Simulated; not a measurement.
# ZnCdTeSe (zincblende [001] superlattice) (Pmm2): band gap by G0W0 on LDA, part 2 of 2

Wanted: the fundamental gap of ZnCdTeSe (zincblende [001] superlattice) (Pmm2) with a many-body correction, and what it costs.

LDA, then G0W0 on it, plane waves, PAW. Known limits of the many-body steps: not at the basis limit; no spin-orbit coupling; coarse k mesh.

So far. Step 2 (Bands along the symmetry lines): The gap is direct, at Γ.

The structure was built from a prototype and need not be the compound's stable phase.

## (3) One-shot GW

Now the one-shot GW correction: screening in the RPA, then the self-energy of the levels asked for.

This step: G0W0 on LDA, plane waves, PAW.

input.yaml

```yaml
crystal:
  lattice:
    - [4.250159018, 0.0, 0.0]
    - [0.0, 4.2271697514, 0.0]
    - [0.0, 0.0, 12.0148071608]
  atoms:
    - { symbol: Cd, position: [0.0, 0.0, 0.0708994196] }
    - { symbol: Se, position: [0.5, 0.0, 0.1960476262] }
    - { symbol: Cd, position: [0.5, 0.5, 0.3223792204] }
    - { symbol: Se, position: [0.0, 0.5, 0.448036058] }
    - { symbol: Zn, position: [0.0, 0.0, 0.5535751463] }
    - { symbol: Te, position: [0.5, 0.0, 0.677016734] }
    - { symbol: Zn, position: [0.5, 0.5, 0.8020307332] }
    - { symbol: Te, position: [0.0, 0.5, 0.9250645807] }
kpoints:
  mp_grid: { grid: [4, 4, 2] }
hamiltonian:
  xc: lda
scf:
  occupations: { method: fixed }
gw:
  n_empty_bands: 644
  ecut_chi: 120.0
  qp_bands: [v2, c2]
  qp_kpoints: band_edges
  screening: { model: contour_deformation }
```

On the command line:

```sh
$ dft run input.yaml --threads 3 --pin off --max-ram 92160MiB --backend cuda --events-out ev --progress --plain --runs-dir out --devices 1 --max-vram 13GiB
```

Numbers of over 12 decimals in the logs are rounded to 6 here.

Output:

```text
GPUs: using 1 of 1 available (devices: 1).
[...]
GPU FFT provider: cuFFT
GPU libraries: cuBLAS 13.8.2, cuFFT 12.4.0, cuSOLVER 12.3.4
Crystal: 8 atoms, lattice volume = 215.860 Å³
Basis set: ecut = 420 eV, 4201 PW (Γ)
Bands: 77, of which v1, the nominal top of the filled ones, is band 64 counted from 1 (63 counted from 0)
Symmetry: 4 space group operations
[...]
k-points: 18 of 32
[...]
GPU buffer pool allocated for 72900 grid points (all kernels)
[...]
SCF iter   1: F=—  HF=-47152.843786 eV  |F-HF|=—  |Δ(HF+E_count)|=         —  Δρ=5.93e-3  dr2=5.00e-2  ethr=1.77e-3  ⟨swp⟩=5.0  Hψ=4284  notcnv=0  defer=190
[...]
SCF iter   9: F=-47152.827515 eV  HF=-47152.827515 eV  |F-HF|=5.37e-9  |Δ(HF+E_count)|=   5.47e-8  Δρ=2.58e-6  dr2=1.60e-8  ethr=7.81e-11  ⟨swp⟩=3.0  Hψ=2772  notcnv=0
SCF 1 converged in 9 iterations: F = -47152.827515 eV  dr2 = 1.60e-8
[...]
NSCF: frozen V_eff on 18 k-points
the band table was solved once the SCF had ended and its energy, with any forces and stress, was formed, with the checks that follow a solve (5322 applications of the Hamiltonian). They found nothing against the state; the energy, forces and stress were not computed again (output.eigenvalues in the input reference)
[...]
G₀W₀ screening: q 1/18
[... further progress lines ...]
SCF converged after 9 iterations
Free energy (F): -47152.827515 eV
[...]
Internal energy: -47152.827515 eV  (E = F + TS)
E sigma→0 (E₀):  -47152.827515 eV
Fermi energy:    7.777914 eV
[...]
--- Band table (eV; the first three rows and the last of 18) ---
  k-point 0: bands = [... 60 lower, 6.3964, 7.5127, 7.6358, 7.7779, 8.2984, 9.9450, 10.1783, 10.8608, ... 9 higher]
  k-point 1: bands = [... 60 lower, 6.8442, 6.9250, 7.3744, 7.6042, 9.5479, 9.6426, 10.1713, 10.4447, ... 9 higher]
  k-point 2: bands = [... 60 lower, 6.4098, 6.5158, 6.8017, 7.4310, 9.8679, 10.3652, 10.5105, 10.6020, ... 9 higher]
  k-point 17: bands = [... 60 lower, 5.2327, 5.2435, 5.2463, 5.3591, 10.8107, 10.8268, 10.8373, 11.0113, ... 9 higher]
--- G₀W₀: contour deformation, 8 samples at zero and on the imaginary axis and 2 off it, 32 q-points, 644 empty bands' worth ---
  eigenvalues of the whole cell's RPA ε∞ on this k-mesh (on a slab, of 1 + 4πα/V) = 17.0121, 23.8084, 33.8845; static W/v taken at q = 0 is 0.036946
  gw.qp_kpoints: band_edges: 10 of 18 stored k-points solved, in 1 pass; an edge of the gap read off the rows below is read off those points alone
    valence top: of the k-points left out ik 5 came nearest to being solved in a further pass, in band 64 (counted from 1, as in the quasiparticle table): it holds the edge there only if its correction is more favourable than any solved in that band by at least 0.900 eV; those differ by 0.078 eV
    conduction bottom: of the k-points left out ik 5 came nearest to being solved in a further pass, in band 65 (counted from 1, as in the quasiparticle table): it holds the edge there only if its correction is more favourable than any solved in that band by at least 1.535 eV; those differ by 0.255 eV
    ik  band        ε_KS         Σx   Σc(E_QP)       V_xc       Z   E_QP_lin       E_QP  E_QP is
     0    63      7.6358   -19.6296     1.6597   -17.6108  0.7322     7.2632     7.2766  root
     0    64      7.7779   -19.0706     1.5538   -17.1724  0.7332     7.4217     7.4336  root
     0    65      8.2984    -9.8063    -3.7970   -14.0885  0.7542     8.8214     8.7836  root
     0    66      9.9450    -7.2041    -3.8113   -11.2841  0.7525    10.2203    10.2138  root
     1    63      7.3744   -18.8941     1.6693   -16.8424  0.7312     6.9759     6.9920  root
     1    64      7.6042   -18.3593     1.5332   -16.4744  0.7325     7.2398     7.2525  root
     1    65      9.5479   -10.5594    -3.4684   -14.3540  0.7456     9.8844     9.8741  root
     1    66      9.6426    -9.5127    -3.8408   -13.7618  0.7448    10.0708    10.0510  root
     2    63      6.8017   -18.1029     1.6486   -16.0837  0.7283     6.4162     6.4311  root
     2    64      7.4310   -19.2319     1.6965   -17.1618  0.7310     7.0423     7.0573  root
     2    65      9.8679    -9.8117    -3.9177   -14.1580  0.7442    10.3196    10.2965  root
     2    66     10.3652    -9.3605    -4.1123   -13.9187  0.7426    10.8377    10.8109  root
     3    63      7.2289   -18.8842     1.6384   -16.8814  0.7307     6.8506     6.8646  root
     3    64      7.2939   -18.7612     1.6888   -16.6843  0.7307     6.8889     6.9057  root
     3    65      9.3546    -8.9963    -3.9041   -13.3333  0.7503     9.8112     9.7875  root
     3    66     10.0869    -9.1517    -4.1988   -13.8438  0.7468    10.6221    10.5801  root
     4    63      6.8303   -18.1151     1.7910   -15.9090  0.7273     6.3943     6.4151  root
     4    64      6.8787   -17.8810     1.7318   -15.7491  0.7273     6.4601     6.4787  root
     4    65      9.4784    -8.8858    -3.9855   -13.3211  0.7516     9.9555     9.9282  root
     4    66      9.5089    -8.8668    -4.0100   -13.3344  0.7516     9.9957     9.9665  root
     6    63      6.7098   -18.2118     1.7305   -16.1035  0.7261     6.3162     6.3319  root
     6    64      7.6400   -18.5812     1.5577   -16.6720  0.7324     7.2758     7.2885  root
     6    65      9.8099    -9.5268    -3.9521   -13.9127  0.7428    10.2679    10.2438  root
     6    66     10.1535    -9.0752    -4.0051   -13.4955  0.7444    10.5898    10.5688  root
     7    63      7.1323   -18.7669     1.6333   -16.7732  0.7304     6.7585     6.7720  root
     7    64      7.5757   -18.2471     1.5425   -16.3508  0.7322     7.2091     7.2220  root
     7    65      9.3263    -8.8003    -3.8900   -13.1197  0.7494     9.7788     9.7558  root
     7    66     10.0015    -9.1553    -4.1659   -13.8015  0.7468    10.5181    10.4818  root
    12    63      6.8809   -18.0998     1.7732   -15.9174  0.7274     6.4519     6.4718  root
    12    64      7.3721   -17.5328     1.5578   -15.6166  0.7304     7.0003     7.0137  root
    12    65      9.3687    -8.8114    -3.9872   -13.2511  0.7496     9.8491     9.8211  root
    12    66      9.5489    -8.8049    -4.0051   -13.2639  0.7518    10.0311    10.0028  root
    13    63      6.8798   -18.0945     1.7726   -15.9126  0.7274     6.4507     6.4705  root
    13    64      7.3716   -17.5308     1.5576   -15.6149  0.7303     6.9998     7.0133  root
    13    65      9.8415    -9.1759    -4.0542   -13.6817  0.7424    10.3209    10.2930  root
    13    66     10.2200    -9.1523    -4.0464   -13.6377  0.7453    10.6844    10.6591  root
    16    63      5.4256   -16.9197     2.1936   -14.2884  0.7079     4.9624     4.9879  root
    16    64      5.4844   -16.3885     2.0218   -13.9440  0.7127     5.0390     5.0617  root
    16    65     10.0787    -6.7591    -3.7130   -10.7019  0.7579    10.3128    10.3084  root
    16    66     10.0879    -6.7733    -3.7087   -10.7079  0.7576    10.3180    10.3138  root
```

The job ended after 61 s (1 × NVIDIA H100 80GB HBM3 (shared by 6 runs) with 3 threads of AMD EPYC 7R13 (Zen 3), shared host; peak memory 3.7 GiB).

This step gave:

```
bands summed                                 : 708
RPA ε∞ on this mesh (eigenvalues)            : 17.01, 23.81, 33.88
plane waves in the screening matrix          : 649
q-points in the mesh                         : 32
G0W0 gap on the mesh                         : 1.350 eV
k of the valence top                         : 0, 0, 0
k of the conduction bottom                   : 0, 0, 0
starting gap on the mesh                     : 0.5205 eV
Z at the valence top                         : 0.7332
Z at the conduction bottom                   : 0.7542
least direct G0W0 gap on the computed points : 1.350 eV
```

The gap on the mesh goes from 0.52 eV to 1.35 eV, a correction of +0.83 eV. Between the two edge states, bare exchange in place of the xc potential would open the gap by 6.18 eV, and correlation takes back 5.35 eV.

Limits: finite bands, cutoff and mesh; no spin-orbit coupling; coarse k mesh. v1 is the top filled band, c1 the lowest empty one. The levels before and after the correction (eV, zero at the valence-band top of each column):

```
           conduction bottom  valence top
Kohn-Sham               0.52         0.00
     G0W0               1.35         0.00
```

```
           level  occupation  energy (eV)
Kohn-Sham   Γ v2           2       -0.142
Kohn-Sham   Γ v1           2        0.000
Kohn-Sham   Γ c1           0        0.521
Kohn-Sham   Γ c2           0        2.167
     G0W0   Γ v2           2       -0.157
     G0W0   Γ v1           2        0.000
     G0W0   Γ c1           0        1.350
     G0W0   Γ c2           0        2.780
```

Mean over the mesh in bins of 0.25 1/Å. The static inverse dielectric function, diagonal by length of q+G:

```
length of q+G (Å⁻¹)  static inverse dielectric function, diagonal
               0.33                                         0.169
               0.52                                         0.218
               0.80                                         0.296
               1.02                                         0.371
               1.26                                         0.441
               1.53                                         0.520
               1.77                                         0.587
               2.00                                         0.647
               2.25                                         0.700
               2.50                                         0.745
               2.75                                         0.783
               3.00                                         0.817
               3.26                                         0.847
               3.50                                         0.872
               3.75                                         0.896
               4.00                                         0.914
               4.25                                         0.929
               4.50                                         0.942
               4.75                                         0.953
               5.00                                         0.962
               5.25                                         0.970
               5.50                                         0.975
```

The parts of the quasiparticle energy at the two band edges (eV; QP = start + Σx + Σc − Vxc):

```
 run               edge  start      Σx     Σc     Vxc     Z    QP
G0W0        valence top   7.78  -19.07   1.55  -17.17  0.73  7.43
G0W0  conduction bottom   8.30   -9.81  -3.80  -14.09  0.75  8.78
```

## (4) What spin-orbit coupling does to the gap

The many-body steps leave out spin-orbit coupling, so its effect is taken from a two-component run, with twice the bands.

This step: DFT, LDA with spin-orbit coupling, plane waves, PAW.

input.yaml, the sections that differ from step 3:

```yaml
kpoints:
  mp_grid: { grid: [6, 6, 2] }
  band_path:
    path:
      - [0.0, 0.0, 0.0]
      - [0.5, 0.0, 0.0]
      - [0.5, 0.5, 0.0]
      - [0.0, 0.5, 0.0]
      - [0.0, 0.0, 0.5]
      - [0.5, 0.0, 0.5]
      - [0.5, 0.5, 0.5]
      - [0.0, 0.5, 0.5]
    npoints: 1
scf:
  occupations: { method: fermi_dirac, width: 0.02 }
  n_extra_bands: 12
magnetization:
  noncollinear: true
  spin_orbit: true
output:
  eigenvalues: true
  write_density: true
  write_potential: true
  elf: true
  volumetric_format: npy
# crystal, hamiltonian: as in step 3
# gw: removed
```

Output:

```text
[...]
GPUs: using 1 of 1 available (devices: 1).
[...]
non-collinear run that drives no moment, with spin-orbit: no starting moment large enough to seed its density (crystal.atoms[].spin), no starting occupations that ask for one, no magnetisation constraint and no magnetic field, so the semilocal B_xc is pinned to zero
[...]
GPU FFT provider: cuFFT
GPU libraries: cuBLAS 13.8.2, cuFFT 12.4.0, cuSOLVER 12.3.4
Crystal: 8 atoms, lattice volume = 215.860 Å³
Basis set: ecut = 420 eV, 4201 PW (Γ)
Bands: 140, of which v1, the nominal top of the filled ones, is band 128 counted from 1 (127 counted from 0)
Symmetry: 4 space group operations + 4 with time reversal
[...]
k-points: 32 of 72
Projection manifold: j_resolved (fully-relativistic pseudo-atomic orbitals)
[...]
GPU buffer pool allocated for 72900 grid points (all kernels)
[...]
SCF iter   1: F=—  HF=-47167.217253 eV  |F-HF|=—  |Δ(HF+E_count)|=         —  Δρ=4.29e-2  dr2=1.74e1  dr2_m=0.00e0 (ungated)  ethr=3.10e-3  |M|=0.00e0 ∫|m|=0.00e0 μB  |m|>n=0.0e0 m-floor=0.0e0 τ_xc=0.0e0  β_m=0.30  ⟨swp⟩=8.8  Hψ=24183  notcnv=0  defer=1
[...]
spin=Noncollinear: Resta preconditioning applied to the charge; magnetization (m_x, m_y, m_z) channels mix plain (no charge-response kernel on spin).
SCF iter   2: F=—  HF=-47164.992604 eV  |F-HF|=—  |Δ(HF+E_count)|=    2.22e0  Δρ=2.54e-2  dr2=5.46e0  dr2_m=0.00e0 (ungated)  ethr=3.10e-3  |M|=0.00e0 ∫|m|=0.00e0 μB  |m|>n=0.0e0 m-floor=0.0e0 τ_xc=0.0e0  β_m=0.47  ⟨swp⟩=2.4  Hψ=5853  notcnv=0  defer=160
[...]
SCF iter  11: F=-47163.761910 eV  HF=-47163.761910 eV  |F-HF|=6.82e-9  |Δ(HF+E_count)|=   9.51e-8  Δρ=6.25e-6  dr2=8.74e-8  dr2_m=0.00e0 (ungated)  ethr=7.81e-11  |M|=0.00e0 ∫|m|=0.00e0 μB  |m|>n=0.0e0 m-floor=0.0e0 τ_xc=0.0e0  ⟨swp⟩=10.5  Hψ=19718  notcnv=0
SCF 1 converged in 11 iterations: F = -47163.761910 eV  dr2 = 8.74e-8
[...]
SCF converged after 11 iterations
Magnetization: |M| = 0.0000 μB,  M = (+0.0000, +0.0000, +0.0000) μB
Absolute magnetization: 0.0000 μB (∫|m|)
  site 0: m = (+0.0000, +0.0000, +0.0000) μB, |m| = 0.0000 μB  (R = 1.07 Å)
  site 1: m = (+0.0000, +0.0000, +0.0000) μB, |m| = 0.0000 μB  (R = 1.07 Å)
  site 2: m = (+0.0000, +0.0000, +0.0000) μB, |m| = 0.0000 μB  (R = 1.07 Å)
  site 3: m = (+0.0000, +0.0000, +0.0000) μB, |m| = 0.0000 μB  (R = 1.02 Å)
  site 4: m = (+0.0000, +0.0000, +0.0000) μB, |m| = 0.0000 μB  (R = 1.02 Å)
  site 5: m = (+0.0000, +0.0000, +0.0000) μB, |m| = 0.0000 μB  (R = 1.07 Å)
  site 6: m = (+0.0000, +0.0000, +0.0000) μB, |m| = 0.0000 μB  (R = 1.07 Å)
  site 7: m = (+0.0000, +0.0000, +0.0000) μB, |m| = 0.0000 μB  (R = 1.07 Å)
Free energy (F): -47163.761910 eV
[...]
Internal energy: -47163.761908 eV  (E = F + TS)
E sigma→0 (E₀):  -47163.761909 eV
Entropy (-TS):   -0.000002 eV (-0.000 meV/atom)
Fermi energy:    8.128046 eV
[...]
--- Band table (eV; the first three rows and the last of 32) ---
  k-point 0: bands = [... 124 lower, 7.7656, 7.7656, 7.9546, 7.9546, 8.3015, 8.3015, 9.9455, 9.9455, ... 8 higher]
  k-point 1: bands = [... 124 lower, 7.2285, 7.2285, 7.7367, 7.7367, 9.5680, 9.5680, 9.6440, 9.6440, ... 8 higher]
  k-point 2: bands = [... 124 lower, 7.1096, 7.1331, 7.6239, 7.6406, 9.4112, 9.4315, 10.2793, 10.2815, ... 8 higher]
  k-point 31: bands = [... 124 lower, 5.3851, 5.3851, 5.4393, 5.4393, 10.7980, 10.7980, 10.8084, 10.8084, ... 8 higher]
```

Run time: 12 s. Hardware: 1 × NVIDIA H100 80GB HBM3 (shared by 6 runs) with 3 threads; peak memory 1.8 GiB; 18 s of CPU time.

This step gave:

* gap: 0.3469 eV
* valence top at: Γ
* conduction bottom at: Γ
* least direct gap: 0.3469 eV

The gap stands −0.18 eV against LDA.

With spin-orbit coupling the LDA gap goes from 0.530 eV to 0.347 eV, a change of −0.183 eV, read at the same corners and edge points and on the mesh. Added to the G0W0 gap, 1.350 eV, it gives 1.167 eV.

## (5) Summary of results

```yaml
lda_gap: 0.53 eV, direct
g0w0_gap_on_the_mesh: 1.35 eV, from k = Γ to k = Γ
with_the_spin_orbit_change: 1.17 eV
gw_settings: 4×4×2 mesh, 644 empty bands, screening to 120 eV
known_limits: not at the basis limit; coarse k mesh
```

What this shows: The correction moves the gap on the mesh from 0.52 eV to 1.35 eV (+0.83 eV): the valence edge shifts by −0.34 eV and the conduction edge by +0.49 eV on the run's own scale. Z is 0.73 and 0.75 at the edges, as usual for well-defined quasiparticles. The GW step took 61 s, about 7.3 times the 8.4 s of the LDA step. Bands and cutoff are finite, so the gap is not at the basis limit. The miss can reach some tenths of an eV and take either sign; the mesh is an error of its own. The 4×4×2 mesh is coarse for this cell (its supercell is 17 Å along the shortest edge). The RPA ε∞ on it, from the LDA start, is 17.01, 23.81 and 33.88; such meshes misread the long-range screening, most where the gap is narrow.

[Paths, hosts, dates, memory and timing lines, banners, echoed tables and standing remarks are left out of the program output.]

[Logs are printed without paths, hosts, clocks, repeated set-up lines and the standing remarks that a program may print on its own settings, such as how far it seeks lower states.]

[Runs of the session that timed out or met a known fault of the program may be left out.]

[Cells called generated may have been cut or substituted from an entry of the Crystallography Open Database or the Materials Project.]

[Hosts, paths, dates, database ids (printed as entryN), source tags and the programs' standing remarks are cut or masked in the printed files.]
